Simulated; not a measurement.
### GeBr2 (model cell, started as fluorite): relaxing the cell for a phonon run

Symmetry: Fm-3m, No. 225, cubic system. Conventional cell: a = 6.856 Å, b = 6.856 Å, c = 6.856 Å, α = 90.00°, β = 90.00°, γ = 90.00°. Ge has 8 Br at 2.97 Å nearest. Br has 4 Ge at 2.97 Å nearest. Farther neighbours and most contacts between anions are not listed.

```xyz
3
Lattice="0.0000 3.4279 3.4279 3.4279 0.0000 3.4279 3.4279 3.4279 0.0000" Properties=species:S:1:pos:R:3 pbc="T T T"
Ge    0.0000    0.0000    0.0000
Br    1.7140    1.7140    1.7140
Br    5.1419    5.1419    5.1419
```

```yaml
method: DFT PBEsol, scalar-relativistic, plane waves, PAW
program: unnamed code
settings_of_one_run: cutoff 420 eV, 8×8×8 k-mesh, fixed occupations
cost: 3 runs, 4 s in all on 4 threads of Arm Neoverse V2, shared host (the runs of this entry)
notes: The structure was built from a prototype and need not be the compound’s stable phase. The starting cell was built on a prototype and not taken from a measurement, so the phase need not exist.
space_group_after_relaxation_within_0p01_a: Fm-3m
lattice_constant_a: 6.856 Å
lattice_constant_b: 6.856 Å
lattice_constant_c: 6.856 Å
volume_per_atom: 26.9 Å³
gap_on_the_k_mesh: 1.67 eV
```

The forces vanish by symmetry and the pressure is -0.009 GPa, within the tolerances set. The cell now holds 26.85 Å³/atom. The relaxation keeps the symmetry of its start, so it says nothing on stability against lower symmetry.

[Logs are printed without paths, hosts, clocks, repeated set-up lines and the standing remarks that a program may print on its own settings, such as how far it seeks lower states.]

[Hosts, paths, dates, database ids (printed as entryN), source tags and the programs' standing remarks are cut or masked in the printed files.]
